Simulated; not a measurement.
Entries from a set of simulations; values are calculated unless marked as measured.

## 2H-LaBr2 monolayer in a perpendicular field

The cell holds 3 atoms: 2 Br and 1 La. Cell: a = 4.083 Å, b = 4.083 Å, c = 21.863 Å, α = 90.0°, β = 90.0°, γ = 120.0°. Vacuum lies along c.

```yaml
method: plane-wave DFT, PBE-D3(BJ), built-in PAW (and 1 further level or step)
program: unnamed code
settings_of_one_run: cutoff 420 eV, 12×12×1 k-mesh, smearing width 0.02585 eV, collinear spin, 1 layers, stack 2H-LaBr2 monolayer, starting moments 0.02 0.36 0.02 μB
cost: 4 runs, 3.9 min in all on 2 threads of Arm Neoverse V1, shared host (the runs of this entry)
notes: The run is spin-polarised, with a total moment of 1.00 μB a cell (absolute 1.02). The program’s warnings: stability check not made and xc potential rough in thin density. Semilocal functionals give gaps that are too small, and excitons are not included. Spin-orbit coupling is left out, which matters for the bands of elements this heavy.
gap_without_field: 0.573 eV
ionisation_energy_upper_face: 4.13 eV
electron_affinity_upper_face: 3.56 eV
equivalent_conductor_thickness_atoms_held: 5.21 Å
```

The induced dipole equals that of a perfect conductor 5.21 Å thick, while the outer atoms lie 3.86 Å apart; an out-of-plane ε follows only once a thickness t is chosen, by 1 − 1/ε = 5.21 Å / t. The gap stays within 0.01 eV of 0.57 eV over the fields run, up to 0.1 V/Å in size.

[Logs are printed without paths, hosts, clocks, repeated set-up lines and the standing remarks that a program may print on its own settings, such as how far it seeks lower states.]

[Hosts, paths, dates, database ids (printed as entryN), source tags and the programs' standing remarks are cut or masked in the printed files.]

[Maps of the electrostatic potential energy from the program leave out the sawtooth potential of an applied field or a dipole correction, so their vacuum need not be flat; planar profiles and work functions include it.]
